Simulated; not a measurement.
# Dipole repulsion and the weakening of the Cl–Au(111) bond between 1/4 and 1 monolayer

## Problem

Chlorine raises the work function of gold, so each adsorbed atom carries a dipole with its negative end outwards. Parallel dipoles repel, and the repulsion grows as the layer fills. A change of work function is fairly easy to measure. If it also fixed the loss of bond strength with coverage, it would supply the main parameter for models of chlorine uptake and desorption on gold electrodes and catalysts.

Consider chlorine on Au(111) in two ordered layers: one Cl to four surface atoms (1/4 ML, index 1) and one Cl to each surface atom (1 ML, index 2). In both, the adatoms form a triangular net. The work functions and total energies are computed for a slab of four gold layers.

| quantity | symbol | value | unit | origin |
| --- | --- | --- | --- | --- |
| area of the 1×1 cell | $A_1$ | 7.208 | Å² | from the measured lattice constant |
| work function of the clean face | $\phi_0$ | 5.161 | eV | computed [1] |
| work function at 1/4 ML | $\phi_1$ | 5.971 | eV | computed [1] |
| work function at 1 ML | $\phi_2$ | 6.671 | eV | computed [1] |
| lattice sum Σ 1/r³ over a triangular net, in units of n^(3/2) | $S$ | 8.893 | – | pure number |
| total energy of the clean slab, 1×1 cell | $E_{clean}$ | −52596.6482 | eV | computed [1] |
| total energy of the cell of 4 surface atoms with one Cl | $E_1$ | −2.11466832×10⁵ | eV | computed [1] |
| total energy of the cell of 1 surface atom with one Cl | $E_2$ | −53675.772 | eV | computed [1] |

[1] Computed: unnamed code, plane-wave DFT, PBE, built-in PAW.

Constants: $e^2/4\pi\varepsilon_0$ = 14.4 eV Å.

1. What dipole does an adatom carry at each coverage, and what would it be for a lone adatom?
2. What is the repulsion energy of these dipoles, per adatom, once their mutual depolarisation is allowed for?
3. How much does the adsorption energy change between the two coverages according to the total energies, and what share of this is dipole repulsion?

## From work function to dipole

Let $\mu$ be the adatom's charge times its height above the image plane, positive when the positive end points outwards. A sheet of $n$ such dipoles per area shifts the work function by the Helmholtz relation

$$\Delta\phi=-\frac{e n\mu}{\varepsilon_0},\qquad \frac{\mu}{e}=-\frac{\Delta\phi}{4\pi\,(e^2/4\pi\varepsilon_0)\,n}.$$

At 1/4 ML,

$$n_1=\frac{1}{4\times7.208\ \text{Å}^2}=0.03468\ \text{Å}^{-2},$$

$$\mu_1=-\frac{5.971-5.161}{4\pi\times14.4\times0.03468}\ e\,\text{Å}=-\frac{0.8100}{6.276}\ e\,\text{Å}=-0.129\ e\,\text{Å}.$$

At 1 ML,

$$n_2=\frac{1}{7.208\ \text{Å}^2}=0.1387\ \text{Å}^{-2},$$

$$\mu_2=-\frac{6.671-5.161}{4\pi\times14.4\times0.1387}\ e\,\text{Å}=-\frac{1.510}{25.10}\ e\,\text{Å}=-0.0602\ e\,\text{Å}.$$

The work function rises with coverage, but the dipole of each adatom falls to about half.

## Repulsion above a metal, and depolarisation

Two equal charges $q$ at height $d$ above the image plane and distance $r$ apart repel directly, and each is attracted by the other's image. Their interaction energy is

$$w(r)=\frac{q^2}{4\pi\varepsilon_0}\left[\frac1r-\frac{1}{\sqrt{r^2+4d^2}}\right]\simeq\frac{2\mu^2}{4\pi\varepsilon_0 r^3},\qquad \mu=qd.$$

The last form is the point-dipole approximation, valid for $r\gg 2d$. With each pair shared between two adatoms, the sum over the net gives $\mu^2Sn^{3/2}/4\pi\varepsilon_0$ per adatom.

The dipoles are now allowed to respond linearly, with polarisability $\alpha$, to the field of their neighbours. The energy per adatom is

$$U(\mu)=\frac{(\mu-\mu_0)^2}{2\alpha}+\frac{\mu^2Sn^{3/2}}{4\pi\varepsilon_0},$$

where $\mu_0$ is the dipole of a lone adatom. Minimising it gives Topping's relation and the energy at the minimum:

$$\frac1\mu=\frac1{\mu_0}\left(1+\frac{2\alpha Sn^{3/2}}{4\pi\varepsilon_0}\right),\qquad U=\frac{\mu\mu_0Sn^{3/2}}{4\pi\varepsilon_0}.$$

This energy includes the cost of deforming the dipoles. Since $1/\mu$ is linear in $n^{3/2}$, the two coverages fix the lone dipole:

$$\mu_0=\frac{n_2^{3/2}-n_1^{3/2}}{n_2^{3/2}/\mu_1-n_1^{3/2}/\mu_2}
=\frac{0.04520}{-0.4004+0.1073}\ e\,\text{Å}=-0.154\ e\,\text{Å}.$$

A line through two points always fits, so this step does not test whether the dipole shrinks by depolarisation or because the bond itself changes.

The repulsion energies follow, with dipoles in $e\,\text{Å}$:

$$U_1=14.4\times8.893\times(-0.129)\times(-0.154)\times0.03468^{3/2}\ \text{eV}=0.0164\ \text{eV},$$

$$U_2=14.4\times8.893\times(-0.0602)\times(-0.154)\times0.1387^{3/2}\ \text{eV}=0.0613\ \text{eV}.$$

The dipoles therefore weaken the bond by

$$\Delta U=U_2-U_1=(0.0613-0.0164)\ \text{eV}=0.0449\ \text{eV}.$$

## The whole change of adsorption energy

The adsorption energy per Cl is the energy of the covered slab less those of the clean slab and the free atom. The free atom drops out of the difference between coverages:

$$\Delta E_{\text{ad}}=(E_2-E_{\text{clean}})-(E_1-4E_{\text{clean}}).$$

The total energies must be kept to every printed decimal until the subtraction is complete:

$$\begin{aligned}\Delta E_{\text{ad}}={}&[-53675.772+52596.6482]\ \text{eV}\\&-[-2.11466832\times10^{5}+4\times52596.6482]\ \text{eV}=1.12\ \text{eV}.\end{aligned}$$

The positive sign means weaker binding at 1 ML. Like $\Delta U$, this is a change in the average energy per adatom, so the two can be compared directly.

| step | symbol | value | unit |
| --- | --- | --- | --- |
| adatoms an area at coverage 1 | $n_1$ | 0.03468 | Å⁻² |
| dipole an adatom at coverage 1, positive end outwards | $\mu_1$ | −0.129 | e Å |
| adatoms an area at coverage 2 | $n_2$ | 0.1387 | Å⁻² |
| dipole an adatom at coverage 2, positive end outwards | $\mu_2$ | −0.0602 | e Å |
| dipole of a lone adatom, from 1/μ extrapolated in n^(3/2) | $\mu_0$ | −0.154 | e Å |
| dipole repulsion an adatom at coverage 1 | $U_1$ | 0.0164 | eV |
| dipole repulsion an adatom at coverage 2 | $U_2$ | 0.0613 | eV |
| predicted weakening of the bond | $\Delta U$ | 0.0449 | eV |
| change of adsorption energy from total energies | $\Delta E_{ad}$ | 1.12 | eV |

| quantity | model | reference value | unit | model less reference |
| --- | --- | --- | --- | --- |
| change of adsorption energy | 0.0449 | 1.12 (a) | eV | −1.08 |

(a) Full calculation: the total energies in the data.

## What the miss says about chlorine on gold

Dipole repulsion accounts for about 4 per cent of the computed weakening. The reference is a density-functional calculation with the PBE functional, not a measurement. Its numerical noise is some hundredths of an eV, far too little to explain the missing 1.08 eV.

Nor can the dipole model be repaired from within. Its energy goes as the square of the dipoles, so they would all have to be about five times larger, and the shifts of work function with them. Switching off depolarisation and giving every adatom at 1 ML the full lone dipole would raise $U_2$ only to between 0.1 and 0.2 eV. The finite height of the charges works the other way: for given dipoles, the exact pair energy $w(r)$ always lies below its point-dipole form.

The missing repulsion must therefore come from something other than the dipoles seen in the work function. The geometry points to direct contact between adatoms. At 1 ML the Cl–Cl distance equals the spacing of the surface gold atoms, roughly 2.9 Å from the cell area. That is longer than the bond in a chlorine molecule but well inside the van der Waals contact of two chlorine atoms that are not bonded to each other. Their nearly filled 3p shells overlap, and a strong Pauli repulsion is to be expected. With one Cl in the repeating cell, the atoms cannot pair up or buckle to escape it.

Competition for the gold is a second likely cause. In both calculated layers chlorine sits in the threefold fcc hollows, so a surface gold atom has at most one Cl neighbour at 1/4 ML but three at 1 ML, and each bond should be weaker. Strain in the surface may add to this. The division among these causes remains conjecture. A change of adsorption site is not one of them, since the site is the same in both layers.

For this system, then, the change of work function is no guide to the loss of bond strength on the way to a full monolayer. The comparison does not rule out the dipole law for sparse layers: at 1/4 ML its energy is already no larger than the noise of the total energies, so a test there would need tighter calculations.

Wall times in the study that this comes from, which may hold more runs than are used here (PBE, cutoff 420 eV), all on 4 threads of Arm Neoverse V2, shared host:

| run | formula | atoms | k-mesh | wall time |
| --- | --- | --- | --- | --- |
| relaxation of atoms | Au | 4 | 12×12×1 | 11 s |
| relaxation of atoms and DOS | Au16Cl | 17 | 6×6×1 | 2.3 min |
| relaxation of atoms | Au4Cl | 5 | 12×12×1 | 20 s |
